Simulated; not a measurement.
# 5-layer F-CC-F chair (AA) in a perpendicular field, part 2 of 3

Wanted: the out-of-plane response of the 5-layer F-CC-F chair (AA). A positive field points along +c.

Plane-wave DFT, PBE-D3(BJ), built-in PAW.

So far. Step 2 (Relaxation): The lattice constant a goes from 2.508 to 2.598 Å.

**3. Atoms held, field 0, start network**

A sawtooth potential applies the field, turning back in the middle of the vacuum. With the dipole correction the typed value is the field outside the slab. The induced dipole is small, so the SCF threshold is tight.

The cell differs from the one that the last finished run ended in (c 84.233 → 44.959 Å).

File input.yaml:

```yaml
crystal:
  lattice:
    - [2.5975699159, 0.0, 0.0]
    - [-1.2987849579, 2.2495615352, 0.0]
    - [0.0, 0.0, 44.958828626]
  atoms:
    - { symbol: F, position: [0.6666666667, 0.3333333333, 0.2001831515] }
    - { symbol: C, position: [0.6666666667, 0.3333333333, 0.2306875122] }
    - { symbol: C, position: [0.3333333333, 0.6666666667, 0.2416344986] }
    - { symbol: F, position: [0.3333333333, 0.6666666667, 0.2721318267] }
    - { symbol: F, position: [0.6666666667, 0.3333333333, 0.3321560995] }
    - { symbol: C, position: [0.6666666667, 0.3333333333, 0.3626529187] }
    - { symbol: C, position: [0.3333333333, 0.6666666667, 0.3735974248] }
    - { symbol: F, position: [0.3333333333, 0.6666666667, 0.4040940883] }
    - { symbol: F, position: [0.6666666667, 0.3333333333, 0.4640311128] }
    - { symbol: C, position: [0.6666666667, 0.3333333333, 0.4945277681] }
    - { symbol: C, position: [0.3333333333, 0.6666666667, 0.5054722319] }
    - { symbol: F, position: [0.3333333333, 0.6666666667, 0.5359688872] }
    - { symbol: F, position: [0.6666666667, 0.3333333333, 0.5959059117] }
    - { symbol: C, position: [0.6666666667, 0.3333333333, 0.6264025752] }
    - { symbol: C, position: [0.3333333333, 0.6666666667, 0.6373470813] }
    - { symbol: F, position: [0.3333333333, 0.6666666667, 0.6678439005] }
    - { symbol: F, position: [0.6666666667, 0.3333333333, 0.7278681733] }
    - { symbol: C, position: [0.6666666667, 0.3333333333, 0.7583655014] }
    - { symbol: C, position: [0.3333333333, 0.6666666667, 0.7693124878] }
    - { symbol: F, position: [0.3333333333, 0.6666666667, 0.7998168485] }
kpoints:
  mp_grid: { grid: [24, 24, 1] }
  band_path:
    path: [[0, 0, 0], [0.5, 0, 0], [0.33333333, 0.33333333, 0], [0, 0, 0]]
    npoints: 16
hamiltonian:
  xc: pbe
  dispersion: d3bj
scf:
  occupations: { method: fermi_dirac, width: 0.02585 }
  convergence: { dr2_threshold: 1.0e-10 }
efield:
  axis: 3
  dipole_correction: true
  ramp_position: 0.97
  ramp_width: 0.06
  amplitude: 0
output:
  dos: { projected: true, e_range: [-6, 5] }
  write_potential: true
  write_density: true
  volumetric_format: npy
  elf: true
```

Launch:

```bash
$ dft run input.yaml --threads 4 --pin off --max-ram 8192MiB --backend cpu --events-out ev --progress --plain --runs-dir out
```

Numbers of over 12 decimals in the logs are rounded to 6 here.

The program printed:

```text
[...]
Crystal: 20 atoms, lattice volume = 262.712 Å³
Basis set: ecut = 420 eV, 5281 PW (Γ)
Bands: 75, of which v1, the nominal top of the filled ones, is band 55 counted from 1 (54 counted from 0)
Symmetry: 6 space group operations
k-points: 61 of 576 (time reversal used)
[...]
SCF iter   1: F=—  HF=-10583.258513 eV  |F-HF|=—  |Δ(HF+E_count)|=         —  Δρ=7.48e-3  dr2=6.05e-2  ethr=1.77e-3  p=-0.000 e·Å  D=-3.31e-15 V/Å  ΔV_dip=0.00 eV  dr2_dipole=3.66e-8  V_vac-E_F(+/−)=6.01/6.01 eV  ⟨swp⟩=7.7  Hψ=21001  notcnv=0  defer=250
efield: sawtooth ramp at fractional position 0.9700 (set: `efield.ramp_position`, or a place that a band, a saddle search or an elastic batch's reference lends), width 0.0600; the density the first Hamiltonian is built on has a dipole p = -0.000 e·Å; the dipole correction subtracts the counter field D = -3.31e-15 V/Å, which shifts the + side's vacuum level by +0.00 eV against the − side's; the planar-averaged density in the ramp window peaks in size at 1.4e-5 e/Å³
[...]
SCF iter   2: F=—  HF=-10583.252377 eV  |F-HF|=—  |Δ(HF+E_count)|=   6.14e-3  Δρ=3.29e-3  dr2=1.61e-2  ethr=5.50e-5  p=0.000 e·Å  D=4.60e-5 V/Å  ΔV_dip=-0.00 eV  dr2_dipole=2.65e-8  V_vac-E_F(+/−)=6.12/6.12 eV  ⟨swp⟩=2.4  Hψ=8606  notcnv=0  defer=890
[...]
SCF iter  11: F=-10583.251313 eV  HF=-10583.251313 eV  |F-HF|=1.60e-10  |Δ(HF+E_count)|=  1.13e-10  Δρ=1.41e-7  dr2=3.83e-11  ethr=1.00e-12  p=-0.000 e·Å  D=-1.51e-7 V/Å  ΔV_dip=0.00 eV  dr2_dipole=1.73e-13  V_vac-E_F(+/−)=6.16/6.16 eV  ⟨swp⟩=15.5  Hψ=20834  notcnv=0
SCF 1 converged in 11 iterations: F = -10583.251313 eV  dr2 = 3.83e-11
[...]
NSCF: frozen V_eff on 49 k-points
efield: sawtooth ramp at fractional position 0.9700 (kept from the solve that this one continues, or follows in the run), width 0.0600; the density the first Hamiltonian is built on has a dipole p = -0.000 e·Å; the dipole correction subtracts the counter field D = -1.51e-7 V/Å, which shifts the + side's vacuum level by +0.00 eV against the − side's; the planar-averaged density in the ramp window peaks in size at 1.3e-5 e/Å³
[...]
SCF converged after 11 iterations
Free energy (F): -10583.251313 eV
[...]
Internal energy: -10583.251313 eV  (E = F + TS)
E sigma→0 (E₀):  -10583.251313 eV
Fermi energy:    1.938517 eV
Dipole field:    D = 0.000000 V/Å  (p = 0.000000 e·Å, saw-weighted, corrected)
Work function:   Φ+ = 6.1557 eV   Φ− = 6.1557 eV
Levels:          The Fermi level and band energies are counted from a zero that moves with the ramp; work functions are not
[...]
--- Band table (eV; the first three rows and the last of 61) ---
  k-point 0: bands = [... 51 lower, 0.4011, 0.4011, 0.4027, 0.4027, 3.4111, 3.5018, 3.6337, 3.7763, ... 16 higher]
  k-point 1: bands = [... 51 lower, 0.3501, 0.3539, 0.3571, 0.3587, 3.5145, 3.6054, 3.7378, 3.8814, ... 16 higher]
  k-point 2: bands = [... 51 lower, 0.2277, 0.2324, 0.2363, 0.2384, 3.7811, 3.8713, 4.0033, 4.1471, ... 16 higher]
  k-point 60: bands = [... 51 lower, -2.6411, -2.6051, -2.5708, -2.5464, 9.3023, 9.3023, 9.3238, 9.3238, ... 16 higher]
```

Run time: 76 s. Hardware: 4 threads of Arm Neoverse V1, shared host; peak memory 1.5 GiB.

Numbers from this step:

```yaml
dipole_along_the_normal: 4.90e-7 e·Å
gap_along_the_path: 3.008 eV
smallest_direct_gap_along_the_path: 3.008 eV
ionisation_energy_upper_face: 7.692 eV
electron_affinity_upper_face: 4.683 eV
gap_the_smaller_of_path_and_mesh: 3.008 eV
```

The electron's electrostatic potential energy less the Fermi level oscillates, so the rows of the table below give means over windows of 5.9 Å about each position, cut where the curve ends. Its maxima inside the range that stand out by 2 % of the span (Å: eV): 10.7: -10.00, 13.6: 2.18, 16.6: -9.99, 19.5: 2.17, 22.5: -9.99, 25.4: 2.17, 28.4: -9.99, 31.3: 2.18, 34.3: -10.00. Its minima: 10.1: -10.4, 11.1: -10.4, 16.0: -10.4, 17.0: -10.4, 21.9: -10.4, 23.0: -10.4, 28.0: -10.4, 28.9: -10.4, 33.9: -10.4, 34.8: -10.4.

Running mean over a fixed 2.7 Å (it still follows the layers) of the planar mean; the ramp of the sawtooth is left out. Electron's electrostatic potential energy less the Fermi level against z; means over each step:

z (Å), electron's electrostatic potential energy less the Fermi level (eV) and a bar from the least value:
```
     6.60        3.9 ##############################
    12.50       -4.1 
    18.40       -4.1 
    24.30       -4.1 
    30.20       -4.1 
    36.10       -2.2 #######
```

The density of states has structure finer than the step of the table below, so its rows give means over 0.25 eV, whole bins alone (the curve runs from -6 to 3.46 eV). Peaks (eV: height): -5.480: 34.5, -5.120: 29.8, -2.990: 11.1.

The density of states by energy, zero at the Fermi level of the run, which the smearing sets inside the gap; means over each step:

energy (eV), density of states (states/eV a cell) and a bar:
```
    -5.75        6.0 ########
    -5.50       23.0 ##############################
    -5.25       18.2 ########################
    -5.00       20.5 ###########################
    -4.75       13.4 ##################
    -4.50        4.5 ######
    -4.25        4.7 ######
    -4.00        4.8 ######
    -3.75        5.0 ######
    -3.50        5.4 #######
    -3.25        6.3 ########
    -3.00        8.6 ###########
    -2.75        5.6 #######
    -2.50        4.1 #####
    -2.25        3.2 ####
    -2.00        2.6 ###
    -1.75        2.2 ###
    -1.50        0.5 #
    -1.25        0.0 
    -1.00        0.0 
    -0.75        0.0 
    -0.50        0.0 
    -0.25        0.0 
     0.00        0.0 
     0.25        0.0 
     0.50        0.0 
     0.75        0.0 
     1.00        0.0 
     1.25        0.0 
     1.50        0.1 
     1.75        0.4 
     2.00        0.7 #
     2.25        0.9 #
     2.50        1.1 #
     2.75        1.3 ##
     3.00        1.6 ##
     3.25        2.0 ###
```

Projected DOS per atom over height of the atomic layer and energy from the Fermi level. Layers: F C C F F C C F F C C F F C C F F C C F from below.

Ten even steps from '_' (0.00 states/eV) to '@' (1.94 states/eV), each cell a mean:
```
________________________________________
________________________________________
________________________________________
________________________________________
________________________________________
________________________________________
________________________________________
________________________________________
________________________________________
________________________________________
________________________________________
________________________________________
________________________________________
..____....____....____....____....____..
::....::::....::::....::::....::::....::
::....::::....::::....::::....::::....::
..____....____....____....____....____..
..____....____....____....____....____..
::____::::____::::____::::____::::____::
%%____%%%%____%%%%____%%%%____%%%%____%%
@@____@@@@____@@@@____@@@@____@@@@____@@
--____----____----____----____----____--
```
Columns: height of the atomic layer (Å) from 9 to 36.0 (not evenly spaced); rows upwards: energy from the Fermi level (eV) from -5.96 to 3.4.

The electronic bands at the labelled points (eV, zero at the Fermi level of the run, which the smearing sets inside the gap):

| point | band 52 | band 53 | band 54 | band 55 | band 56 | band 57 | band 58 | band 59 |
| --- | --- | --- | --- | --- | --- | --- | --- | --- |
| Γ | -1.54 | -1.54 | -1.54 | -1.54 | 1.47 | 1.56 | 1.70 | 1.84 |
| halfway | -2.45 | -2.44 | -2.43 | -2.43 | 3.18 | 3.23 | 3.30 | 3.38 |
| M | -2.98 | -2.97 | -2.96 | -2.95 | 3.89 | 3.90 | 3.92 | 3.93 |
| halfway | -3.75 | -3.73 | -3.72 | -3.70 | 5.82 | 5.83 | 5.85 | 5.87 |
| K | -4.58 | -4.54 | -4.51 | -4.48 | 7.36 | 7.36 | 7.39 | 7.39 |
| halfway | -3.08 | -3.06 | -3.05 | -3.04 | 4.00 | 4.06 | 4.14 | 4.23 |
| Γ | -1.54 | -1.54 | -1.54 | -1.54 | 1.47 | 1.56 | 1.70 | 1.84 |

ELF in the ca plane at fractional y = 0.333, with atoms of F and C within 0.2 Å of it. It is the smooth field of the valence electrons, not physical close to the nuclei.

Ten even steps from '0' (0.00) to '9' (0.83), each cell a mean:
```
00000000000000000269984599611321004899548972
00000000000000000379887446510000005998863662
00000000000000000379669314410000006976861352
00000000000000000279987568510110005998755772
00000000000000000158973599612442003798448972
00000000000000000012321378525874000232126862
00000000000000000000000267526985100000015763
00000000000000000024531488524774001354127972
```
Columns run along c (16.0 Å, from fractional 0.04 to 0.39 of the cell), rows up along a (2.6 Å). Atoms in or near the plane, at fractional coordinates: F at (0.20, 0.67), C at (0.23, 0.67), F at (0.33, 0.67), C at (0.36, 0.67).

Electrostatic potential energy in the ca plane at fractional y = 0.333, with atoms of F and C within 0.2 Å of it. With pseudopotentials it is smooth inside the atoms' cores, unlike the true potential.

Values in eV, 5 rows by 16 columns, each cell a mean:
```
  8   8   8   8   8   8   6 -21 -21 -11   5   8   5 -21 -22  -9
  8   8   8   8   8   8   2 -42 -39 -23   5   8   0 -43 -39 -19
  8   8   8   8   8   8   6 -18 -19 -11   5   8   5 -19 -20  -9
  8   8   8   8   8   8   8   5   0  -5   1   7   8   5  -1  -5
  8   8   8   8   8   8   8   6   0  -5   2   7   8   5  -1  -4
```
Columns run along c (16.0 Å, from fractional 0.04 to 0.39 of the cell; values clipped at the 3rd and 97th percentile), rows up along a (2.6 Å). Atoms in or near the plane, at fractional coordinates: F at (0.20, 0.67), C at (0.23, 0.67), F at (0.33, 0.67), C at (0.36, 0.67).

Valence density in the ca plane at fractional y = 0.333, with atoms of F and C within 0.2 Å of it. It is the smooth field of the valence electrons, not physical close to the nuclei.

Ten steps, logarithmic in the rise over the least value, from '0' (0 e/Å³) to '9' (12 e/Å³), each cell a mean:
```
00000000000000000025654455321210001466445542
00000000000000000137985555311100002688655542
00000000000000000148986555310000003799755542
00000000000000000036875555311110002588655542
00000000000000000024553454322221001355434542
00000000000000000001221244323431000122123433
00000000000000000001111234333431000011123433
00000000000000000012222344323331000122223432
```
Columns run along c (16.0 Å, from fractional 0.04 to 0.39 of the cell), rows up along a (2.6 Å). Atoms in or near the plane, at fractional coordinates: F at (0.20, 0.67), C at (0.23, 0.67), F at (0.33, 0.67), C at (0.36, 0.67).

The gap is 3.01 eV, with the valence edge 7.69 eV and the conduction edge 4.68 eV under the upper vacuum level.

**4. Atoms held, field 0.1 V/Å**

Changes to input.yaml since step 3:

```diff
@@ -40,7 +40,6 @@
   dipole_correction: true
-  ramp_position: 0.97
-  ramp_width: 0.06
-  amplitude: 0
+  ramp_position: 0.9615
+  ramp_width: 0.077
+  amplitude: 0.1
 output:
-  dos: { projected: true, e_range: [-6, 5] }
   write_potential: true
@@ -48,2 +47 @@
   volumetric_format: npy
-  elf: true
```

The program printed:

```text
[...]
Crystal: 20 atoms, lattice volume = 262.712 Å³
Basis set: ecut = 420 eV, 5281 PW (Γ)
Bands: 75, of which v1, the nominal top of the filled ones, is band 55 counted from 1 (54 counted from 0)
Symmetry: 6 space group operations
k-points: 61 of 576 (time reversal used)
[...]
k-point 0: bands = [... 51 lower, 0.6460, 0.6460, 0.8977, 0.8977, 3.0660, 3.3888, 3.6508, 3.9051, ... 16 higher]
  k-point 1: bands = [... 51 lower, 0.5189, 0.6017, 0.7706, 0.8534, 3.1696, 3.4931, 3.7554, 4.0098, ... 16 higher]
  k-point 2: bands = [... 51 lower, 0.2308, 0.4351, 0.4801, 0.7318, 3.4355, 3.7592, 4.0217, 4.2760, ... 16 higher]
  k-point 60: bands = [... 51 lower, -2.7413, -2.6075, -2.3580, -2.1008, 8.8366, 8.8644, 9.0887, 9.1170, ... 16 higher]
[key lines of the parts left out:]
SCF converged after 13 iterations
Free energy (F): -10583.254091 eV
Fermi energy:    1.995388 eV
Dipole field:    D = 0.038268 V/Å  (p = 0.055559 e·Å, saw-weighted, corrected)
```

Run time: 80 s. Hardware: 4 threads; peak memory 1.5 GiB.

The dipole is 0.0556 e·Å, and the gap 2.168 eV.

**5. Atoms held, field -0.1 V/Å**

Changes to input.yaml since step 4:

```diff
@@ -42,3 +42,3 @@
   ramp_width: 0.077
-  amplitude: 0.1
+  amplitude: -0.1
 output:
```

The program printed:

```text
[...]
Crystal: 20 atoms, lattice volume = 262.712 Å³
Basis set: ecut = 420 eV, 5281 PW (Γ)
Bands: 75, of which v1, the nominal top of the filled ones, is band 55 counted from 1 (54 counted from 0)
Symmetry: 6 space group operations
k-points: 61 of 576 (time reversal used)
[...]
k-point 0: bands = [... 51 lower, 0.6460, 0.6460, 0.8976, 0.8976, 3.0660, 3.3888, 3.6508, 3.9051, ... 16 higher]
  k-point 1: bands = [... 51 lower, 0.5189, 0.6017, 0.7706, 0.8534, 3.1696, 3.4931, 3.7554, 4.0098, ... 16 higher]
  k-point 2: bands = [... 51 lower, 0.2308, 0.4351, 0.4801, 0.7318, 3.4355, 3.7592, 4.0217, 4.2760, ... 16 higher]
  k-point 60: bands = [... 51 lower, -2.7413, -2.6075, -2.3580, -2.1008, 8.8366, 8.8644, 9.0887, 9.1171, ... 16 higher]
[key lines of the parts left out:]
SCF converged after 13 iterations
Free energy (F): -10583.254091 eV
Fermi energy:    1.995388 eV
Dipole field:    D = -0.038268 V/Å  (p = -0.055559 e·Å, saw-weighted, corrected)
```

Run time: 79 s. Hardware: 4 threads; peak memory 1.5 GiB; 5.2 min of CPU time.

The dipole is -0.0556 e·Å, and the gap 2.168 eV.

**6. Atoms held, field 0.2 V/Å**

Changes to input.yaml since step 5:

```diff
@@ -42,3 +42,3 @@
   ramp_width: 0.077
-  amplitude: -0.1
+  amplitude: 0.2
 output:
```

The program printed:

```text
[...]
Crystal: 20 atoms, lattice volume = 262.712 Å³
Basis set: ecut = 420 eV, 5281 PW (Γ)
Bands: 75, of which v1, the nominal top of the filled ones, is band 55 counted from 1 (54 counted from 0)
Symmetry: 6 space group operations
k-points: 61 of 576 (time reversal used)
[...]
k-point 0: bands = [... 51 lower, 0.8953, 0.8953, 1.3964, 1.3964, 2.5923, 3.1493, 3.6513, 4.1498, ... 16 higher]
  k-point 1: bands = [... 51 lower, 0.7682, 0.8510, 1.2694, 1.3521, 2.6960, 3.2538, 3.7559, 4.2544, ... 16 higher]
  k-point 2: bands = [... 51 lower, 0.4328, 0.7294, 0.9340, 1.2306, 2.9616, 3.5199, 4.0222, 4.5206, ... 16 higher]
  k-point 60: bands = [... 51 lower, -2.3236, -2.2204, -2.1079, -1.6035, 8.3254, 8.3813, 8.8253, 8.8818, ... 16 higher]
[key lines of the parts left out:]
SCF converged after 13 iterations
Free energy (F): -10583.262425 eV
Fermi energy:    2.007918 eV
Dipole field:    D = 0.076538 V/Å  (p = 0.111121 e·Å, saw-weighted, corrected)
```

Wall time 81 s (4 threads); peak memory 1.5 GiB; 5.3 min of CPU time.

The dipole is 0.111 e·Å, and the gap 1.196 eV.

(Part 2 of 3 ends here.)

[Logs are printed without paths, hosts, clocks, repeated set-up lines and the standing remarks that a program may print on its own settings, such as how far it seeks lower states.]

[Hosts, paths, dates, database ids (printed as entryN), source tags and the programs' standing remarks are cut or masked in the printed files.]

[Maps of the electrostatic potential energy from the program leave out the sawtooth potential of an applied field or a dipole correction, so their vacuum need not be flat; planar profiles and work functions include it.]
